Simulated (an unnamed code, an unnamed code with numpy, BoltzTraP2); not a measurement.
## Ca2TeSe (invented, CuAu-ordered zincblende type): polar coupling, polarons and model mobilities

Aim: how strongly do carriers in Ca2TeSe (invented, CuAu-ordered zincblende type) couple to the lattice, and what mobility can be expected? The cell was relaxed beforehand at this level; its volume lies 11.3 % under that of the starting entry.

Program: the unnamed code. Level of theory: DFT PBEsol, scalar-relativistic, plane waves, PAW. Results are calculated unless marked as measured.

Report form: the programs' logs are mostly left out.

## (1) Starting point

Symmetry: P-4m2, No. 115, tetragonal system. Conventional cell: a = 4.783 Å, b = 4.783 Å, c = 6.713 Å, α = 90.00°, β = 90.00°, γ = 90.00°. Nearest to Se lie 4 Ca at 2.84 Å. Nearest to Te lie 4 Ca at 3.01 Å. Nearest to Ca lie 2 Se at 2.84 Å and 2 Te at 3.01 Å. Farther neighbours and most contacts between anions are not listed.

## (2) Tighter thresholds

The runs that follow take small differences, which need a base closer to rest than an ordinary relaxation gives.

File input.yaml:

```yaml
crystal:
  lattice:
    - [4.7828628339, 0.0, 0.0]
    - [0.0, 4.7828628339, 0.0]
    - [0.0, 0.0, 6.7130225915]
  atoms:
    - { symbol: Se, position: [0.0, 0.0, 0.0] }
    - { symbol: Te, position: [0.5, 0.5, 0.5] }
    - { symbol: Ca, position: [0.0, 0.5, 0.2269487174] }
    - { symbol: Ca, position: [0.5, 0.0, 0.7730512826] }
kpoints:
  mp_grid: { grid: [6, 6, 4] }
hamiltonian:
  xc: pbesol
scf:
  occupations: { method: fixed }
output:
  forces: true
  stress: true
  eigenvalues: true
relax:
  adjacent_minimum: "off"
  f_tol: 0.001
  max_steps: 60
  cell: { stress_tol: 0.01 }
```

Command:

```bash
$ dft run input.yaml --threads 2 --pin off --max-ram 5120MiB --backend cpu --events-out ev --progress --plain --runs-dir out
```

Wall time 47 s (2 threads of Arm Neoverse V2, shared host); peak memory 0.46 GiB; 93 s of CPU time.

The steps of the relaxation:

```
step  energy less that of the first step (eV)  largest force component (eV/Å)  pressure (GPa)  volume (Å³)
   1                                   0.0000                          0.0023            0.00       153.57
   2                                   0.0000                          0.0027            0.00       153.56
   3                                  -0.0001                          0.0069            0.00       153.54
   4                                  -0.0001                          0.0073            0.00       153.50
   5                                  -0.0001                          0.0030            0.00       153.48
   6                                  -0.0002                          0.0004            0.00       153.47
  7*                                  -0.0002                          0.0004            0.00       153.47
```

Relaxation steps marked * repeat the geometry before them on a plane-wave basis chosen anew for their cell, so energy and pressure can jump there.

Forces are held to the 8 operations that the run works with; a distortion that breaks them can't arise in this run.

```
conventional cell, symmetrised  before  after  change
                         a (Å)   4.783  4.811  +0.6 %
                         b (Å)   4.783  4.811  +0.6 %
                         c (Å)   6.713  6.632  -1.2 %
              volume (Å³/atom)   38.39  38.37  -0.1 %
```

Final coordinates:

```cif
data_structure
_symmetry_space_group_name_H-M 'P 1'
_symmetry_Int_Tables_number 1
_cell_length_a 4.8106
_cell_length_b 4.8106
_cell_length_c 6.6318
_cell_angle_alpha 90.000
_cell_angle_beta 90.000
_cell_angle_gamma 90.000
_cell_volume 153.47
loop_
_atom_site_label
_atom_site_type_symbol
_atom_site_fract_x
_atom_site_fract_y
_atom_site_fract_z
_atom_site_occupancy
Se1 Se 0.00000 0.00000 0.00000 1
Te2 Te 0.50000 0.50000 0.50000 1
Ca3 Ca 0.00000 0.50000 0.22634 1
Ca4 Ca 0.50000 0.00000 0.77366 1
```

This step gave:

```yaml
free_energy: -15919.2935 eV
pressure: -2.65e-5 GPa
energy_per_atom: -3979.8234 eV
volume_per_atom: 38.37 Å³
vbm_k: 0, -0.5, 0
cbm_k: 0, 0, 0
gap_on_the_ground_state_mesh: 2.410 eV
direct_gap_on_the_ground_state_mesh: 2.515 eV
```

## (3) Curvature at the band edges

Central differences along 13 directions give the curvature at each extremum. Two step lengths are used, which the caption names.

File input.yaml:

```yaml
crystal:
  lattice:
    - [4.8106265429, 0.0, 0.0]
    - [0.0, 4.8106265429, 0.0]
    - [0.0, 0.0, 6.6318243935]
  atoms:
    - { symbol: Se, position: [0.0, 0.0, 0.0] }
    - { symbol: Te, position: [0.5, 0.5, 0.5] }
    - { symbol: Ca, position: [0.0, 0.5, 0.2263429751] }
    - { symbol: Ca, position: [0.5, 0.0, 0.7736570249] }
kpoints:
  mp_grid: { grid: [6, 6, 4] }
hamiltonian:
  xc: pbesol
scf:
  occupations: { method: gaussian, width: 0.01 }
  n_extra_bands: 10
output:
  eigenvalues: true
  eigenstates:
    kpoints:
      - [0.0, 0.0, 0.0]
      - [0.00612508, 0.0, 0.0]
      - [0.0, 0.00612508, 0.0]
      - [0.0, 0.0, 0.008443901]
      - [0.004331086, 0.004331086, 0.0]
      - [0.004331086, -0.004331086, 0.0]
      - [0.004331086, 0.0, 0.00597074]
      - [0.004331086, 0.0, -0.00597074]
      [... 204 more points cut here ...]
checkpoint:
  read: start.run
  write: ck
  compress: false
  write_wavefunctions: false
  write_every: 100000
```

Run time: 56 s. Hardware: 2 threads; peak memory 0.76 GiB.

Numbers from this step:

- gap: 2.410 eV
- least direct gap at the extrema: 2.515 eV

Principal masses from central differences at 0.008 and 0.03 1/Å; none where several bands meet, where no mass tensor could be fitted or where the gap at the point is too small for a parabola. Band extrema:

```
      band  point    k1    k2  k3  valleys in the zone  degeneracy  E - E_VBM (eV)  direct gap there (eV)  m1 (m_e)  m2 (m_e)  m3 (m_e)  DOS mass of one valley (m_e)  conductivity mass (m_e)  non-parabolicity (1/eV)
conduction      Γ     0     0   0                    1           1            2.41                  2.515      0.32     0.476     0.476                         0.417                    0.409                        -
conduction      M  -0.5  -0.5   0                    1           1           2.654                      3      1.06      1.34      1.34                          1.24                     1.23                        -
   valence      X     0  -0.5   0                    2           1               0                  3.706     0.981      6.13      11.9                          4.16                     2.37                        -
   valence      M  -0.5  -0.5   0                    1           1         -0.3455                      3      1.74      1.74      2.92                          2.07                     2.01                        -
```

The refined gap is 2.410 eV, within a few meV of the value on the ground-state mesh. Spin–orbit coupling is left out, and with these heavy atoms it can move the edges and change the masses.

## (4) Deformation potentials

Levels of different cells share no zero. Differences between bands need none; single edges are taken against the potential at the nuclei and a deep semicore band.

This step: DFT PBEsol, scalar-relativistic, plane waves, PAW (unnamed code with numpy post-processing).

This step gave:

```yaml
modulus_for_uniform_scaling_voigt: 30.6 GPa
conduction_volume_potential: -1.032 eV, from the deepest semicore band
valence_volume_potential: -0.153 eV, from the deepest semicore band
longitudinal_constants: 38.3, 38.3, 28.6 GPa, along x, y and z of the run's Cartesian frame, ions relaxed
effective_acoustic_potentials: 1.06, 2.19 eV, electrons and holes, as the scattering model takes them: the volume part, with a shear part where a uniaxial potential or b and d were obtained; below cubic symmetry the r.m.s. over the strain directions that were run, each counted once
bulk_modulus: 28.2 GPa
volume_deformation_potential_of_the_gap: -0.879 eV, dE_gap/dlnV
pressure_coefficient_of_the_gap: 171.9 meV/GPa
```

Central differences at +-0.005; hydro per unit volume strain; mean over a degenerate set; potential at the nuclei: smooth potential under a Gaussian of 0.2 Å, mean over atoms; neither reference gives absolute potentials. Deformation, by row:

```
strain        band  point  kx (Å⁻¹)  ky (Å⁻¹)  kz (Å⁻¹)  dE/d(strain), from the electrostatic potential at the nuclei (eV)  the same from the deepest semicore band (eV)  lowest branch less the mean (eV)  highest branch less the mean (eV)
 hydro  conduction      Γ         0         0         0                                                              1.054                                        -1.032                                 -                                  -
 hydro  conduction      M    -0.653    -0.653         0                                                               2.61                                         0.525                                 -                                  -
 hydro     valence      X         0    -0.653         0                                                              1.933                                        -0.153                                 -                                  -
    xx  conduction      Γ         0         0         0                                                              1.417                                        -0.909                                 -                                  -
    xx  conduction      M    -0.653    -0.653         0                                                              2.445                                         0.119                                 -                                  -
    xx     valence      X         0    -0.653         0                                                             -0.985                                        -3.311                                 -                                  -
    xx     valence      X    -0.653         0         0                                                              2.934                                         0.607                                 -                                  -
    zz  conduction      Γ         0         0         0                                                              0.487                                        -1.187                                 -                                  -
    zz  conduction      M    -0.653    -0.653         0                                                              3.043                                         1.369                                 -                                  -
    zz     valence      X         0    -0.653         0                                                               3.66                                         1.986                                 -                                  -
```

One per cent more volume, by uniform scaling, moves the gap of 2.41 eV by -9 meV.

## (5) Linear response at Γ

Polar scattering is set by the two dielectric constants and the longitudinal optical modes, which linear response at the zone centre gives.

This step: DFT PBEsol, scalar-relativistic, plane waves, PAW (unnamed code).

input.yaml, the sections that differ from step 3:

```yaml
scf:
  occupations: { method: fixed }
output:
  eigenvalues: true
phonons:
  method: dfpt
  dielectric: true
  rigid_motions: translations
# crystal, kpoints, hamiltonian: as in step 3
# checkpoint: removed
```

Wall time 3.8 min (2 threads); peak memory 1.7 GiB; 7.5 min of CPU time.

This step gave:

| Property | Result |
| --- | --- |
| point group | -42m |

ε∞:

```
4.20 0.00 0.00
0.00 4.20 0.00
0.00 0.00 4.24
```

ε₀ (ions relaxed, fixed cell):

```
6.51 0.00 0.00
0.00 6.51 0.00
0.00 0.00 6.64
```

Born charge (rows field, columns displacement) (e), principal values of the symmetric part by kind of site:

```
atom  atoms with these values    low  middle   high   mean
 Se1                        1  -2.08   -2.08  -1.88  -2.01
 Te2                        1  -1.97   -1.80  -1.80  -1.86
 Ca3                        2   1.89    1.93   2.00   1.94
```

In full for Se1:

```
-2.08  0.00  0.00
 0.00 -2.08  0.00
 0.00  0.00 -1.88
```

Transverse modes. Infrared lines, with heights relative to the strongest:

```
position (cm⁻¹)  label  IR intensity ((D/A)^2/amu), degenerate modes summed, relative
             51      E                                                            0.1
            120     B2                                                            0.0
            184      E                                                             56
            187     B2                                                             76
            199      E                                                            100
            205     A1                                                            0.0
```

No LO-TO term; unit eigenvectors of the mass-weighted matrix. Modes at Γ, with each element's share of the kinetic energy:

```
mode  frequency (cm⁻¹)  symmetry  Se %  Te %  Ca %
   1               0.0         -    28    44    28
   2               0.0         -    28    45    28
   3               0.0         -    28    45    28
   4              51.3         E    39    35    26
   5              51.3         E    39    35    26
   6             119.5        B2    54    45     1
   7             184.5         E     0    20    80
   8             184.5         E     0    20    80
   9             186.6        B2    18    11    71
  10             198.8         E    33     0    66
  11             198.8         E    33     0    66
  12             205.4        A1     0     0   100
```

Displacements in mode 5 (51.3 cm⁻¹), the largest set to 1:
```
Se1 -0.77  1.00  0.00
Te2  0.58 -0.75  0.00
Ca3  0.44  0.98  0.00
Ca4 -0.76 -0.57  0.00
```

Displacements in mode 11 (198.8 cm⁻¹), the largest set to 1:
```
Se1 -0.04 -0.51  0.00
Te2  0.00 -0.02  0.00
Ca3  0.01  1.00  0.00
Ca4  0.08  0.07  0.00
```

The ions raise the dielectric constant from 4.21 to 6.56, as means over the axes. At Γ itself the modes leave out the LO-TO term; with it the longitudinal polar modes lie above their transverse partners.

## (6) Polaron and mobility models

The masses and dielectric data now enter closed formulas: Feynman's polaron for polar coupling, and, with the potentials and the stiffness, relaxation times for acoustic, polar and impurity scattering.

This step: DFT PBEsol, scalar-relativistic, plane waves, PAW (unnamed code with numpy post-processing).

Parabolic valleys; elastic rates added, polar scattering with in-scattering (Rode's ladder). Electrons at 300 K, model:

```
n = N_ionised (cm^-3)  mobility (cm²/Vs)  |S| (uV/K)  conductivity (S/cm)  power factor (uW/cm K²)
              1.00e15                 87         955               0.0139                   0.0127
              1.00e16               85.2         758                0.136                   0.0785
              1.00e17               77.6         568                 1.24                    0.401
              1.00e18               62.2         388                 9.96                      1.5
              1.00e19               51.3         208                 82.2                     3.56
              1.00e20               44.7          71                  716                     3.61
```

Isotropic Froehlich model, one effective LO mode; binding, v, w, mass and radius near 0 K, while the mobility takes v and w at 300 K. Polarons, by row:

```
 carrier  Froehlich alpha  alpha hw (meV)  Feynman binding energy (meV)     v     w  model mass v²/w² (band masses)  radius (Å)  Hellwarth mobility at 300 K (cm²/Vs)
electron             1.18            34.7                          35.4  3.08  2.79                            1.22          41                                    62
    hole             3.72             110                           117  3.55  2.37                            2.26        6.86                                  1.92
```

300 K, model. Mobility, electron, mobility against carriers:

```
carriers (cm^-3)  mobility, electron, mobility (cm²/Vs)
          1.0e15                                     87
          1.0e16                                   85.2
          1.0e17                                   77.6
          1.0e18                                   62.2
          1.0e19                                   51.3
          1.0e20                                   44.7
```

Models at n = N_ionised = 1e16 cm^-3; no intervalley or optical deformation scattering. The electron mobility by temperature; values in cm²/Vs:

```
temperature (K)  Hellwarth polaron  acoustic  polar optical  impurity  total
            100                346     90000           1300      4490    791
            150                145     49000            345      7090    293
            200               94.8     31800            173      9920    159
            300                 62     17300           87.8     16100   85.2
            400               49.4     11300           64.1     23000     63
            500               42.6      8050           53.5     30400   52.7
            700                 35      4860           43.1     46500   42.5
```

Models at n = N_ionised = 1e16 cm^-3; no intervalley or optical deformation scattering. Hole mobility, Hellwarth polaron against temperature:

```
temperature (K)  hole mobility, Hellwarth polaron (cm²/Vs)
            100                                       9.71
            150                                       4.06
            200                                       2.73
            300                                       1.92
            400                                       1.64
            500                                       1.48
            700                                       1.31
```

Formulas: α = (e²/4πε₀ħ)(1/ε∞ − 1/ε₀)√(m/2ħω) with the density-of-states mass of one valley; Feynman's variational v and w at temperature (Ōsaka), with Hellwarth's mobility on the conductivity mass; acoustic rate ∝ D² kT g(E)/C; Brooks–Herring impurities; elastic rates added at each energy, and the polar term solved with its in-scattering on Rode's ladder of energies E ± ħω; hydrogenic level 13.6 eV · m/ε₀² on the conductivity mass. The relaxation-time rows were computed again from the same inputs, since a first pass had left out the in-scattering and read low.

The models took:

| Item | Value |
| --- | --- |
| masses from | DFT PBEsol, scalar-relativistic, plane waves, PAW  |
| coupling from | DFT PBEsol, scalar-relativistic, plane waves, PAW  |
| ε∞ | 4.212  |
| ε static | 6.555  |
| LO energy | 29.49 meV, effective (Hellwarth-Biaggio B) |
| longitudinal modulus | 35.1 GPa |
| potential reference | deepest semicore band  |
| electron DOS mass | 0.417 m_e, one valley and band |
| electron conductivity mass | 0.409 m_e |
| electron valleys or bands | 1  |
| electron deformation potential | 1.06 eV (0.5 at least) |
| hole DOS mass | 4.16 m_e, one valley and band |
| hole conductivity mass | 2.37 m_e |
| hole valleys or bands | 2  |

## (7) Outcome

```
electron polaron                           : α = 1.18, binding 35.4 meV, Hellwarth mobility (polar modes) 62 cm²/Vs at 300 K
hole polaron                               : α = 3.72, binding 117 meV, Hellwarth mobility (polar modes) 1.92 cm²/Vs at 300 K
electron mobility, model, 300 K, 1e17 cm⁻³ : 77.6 cm²/Vs
```

**Reading.** The relaxation-time mobilities include in-scattering, computed again from the inputs after a first pass without it. Both carriers couple with intermediate strength, and form large polarons of raised mass. No relaxation-time mobility is given for the hole: its polar coupling is too strong for a scattering picture. The continuum model cannot tell whether a carrier traps itself on a few atoms, as holes do in many halides and oxides. Two models stand side by side: the polaron model dresses the carrier and counts polar modes alone, while the relaxation-time model keeps the bare mass and adds acoustic and impurity scattering, so their mobilities need not agree. Hellwarth's formula also reads low where kT is well under the phonon energy, by about 3kT/2ħω. For electrons at 300 K and 1e16 cm⁻³ the polar optical scattering limits the model's mobility. The pressure coefficient in the table follows from the strain along each axis, since pressure strains this cell unevenly. The masses differ strongly by direction, which one averaged mobility hides. These are closed-form models on parabolic, isotropic bands, good for trends. They leave out intervalley, optical deformation and piezoelectric scattering, so where polar coupling is weak the mobilities can be several times too high, for holes up to ten times. Semilocal functionals usually give gaps that are too small, and light masses that are too light along with them. Spin–orbit coupling is left out, which can shift and split bands of the heavier elements. The structure was built on a prototype and is not known to exist; its stability against other structures was not tested. Below cubic symmetry pressure strains the axes unequally, so the pressure coefficient is built from the potentials along the axes and differs from −a/B.

[Launcher and loader lines and one remark on files are left out of these logs.]

[Logs are printed without paths, hosts, clocks, repeated set-up lines and the standing remarks that a program may print on its own settings, such as how far it seeks lower states.]

[Hosts, paths, dates, database ids (printed as entryN), source tags and the programs' standing remarks are cut or masked in the printed files.]
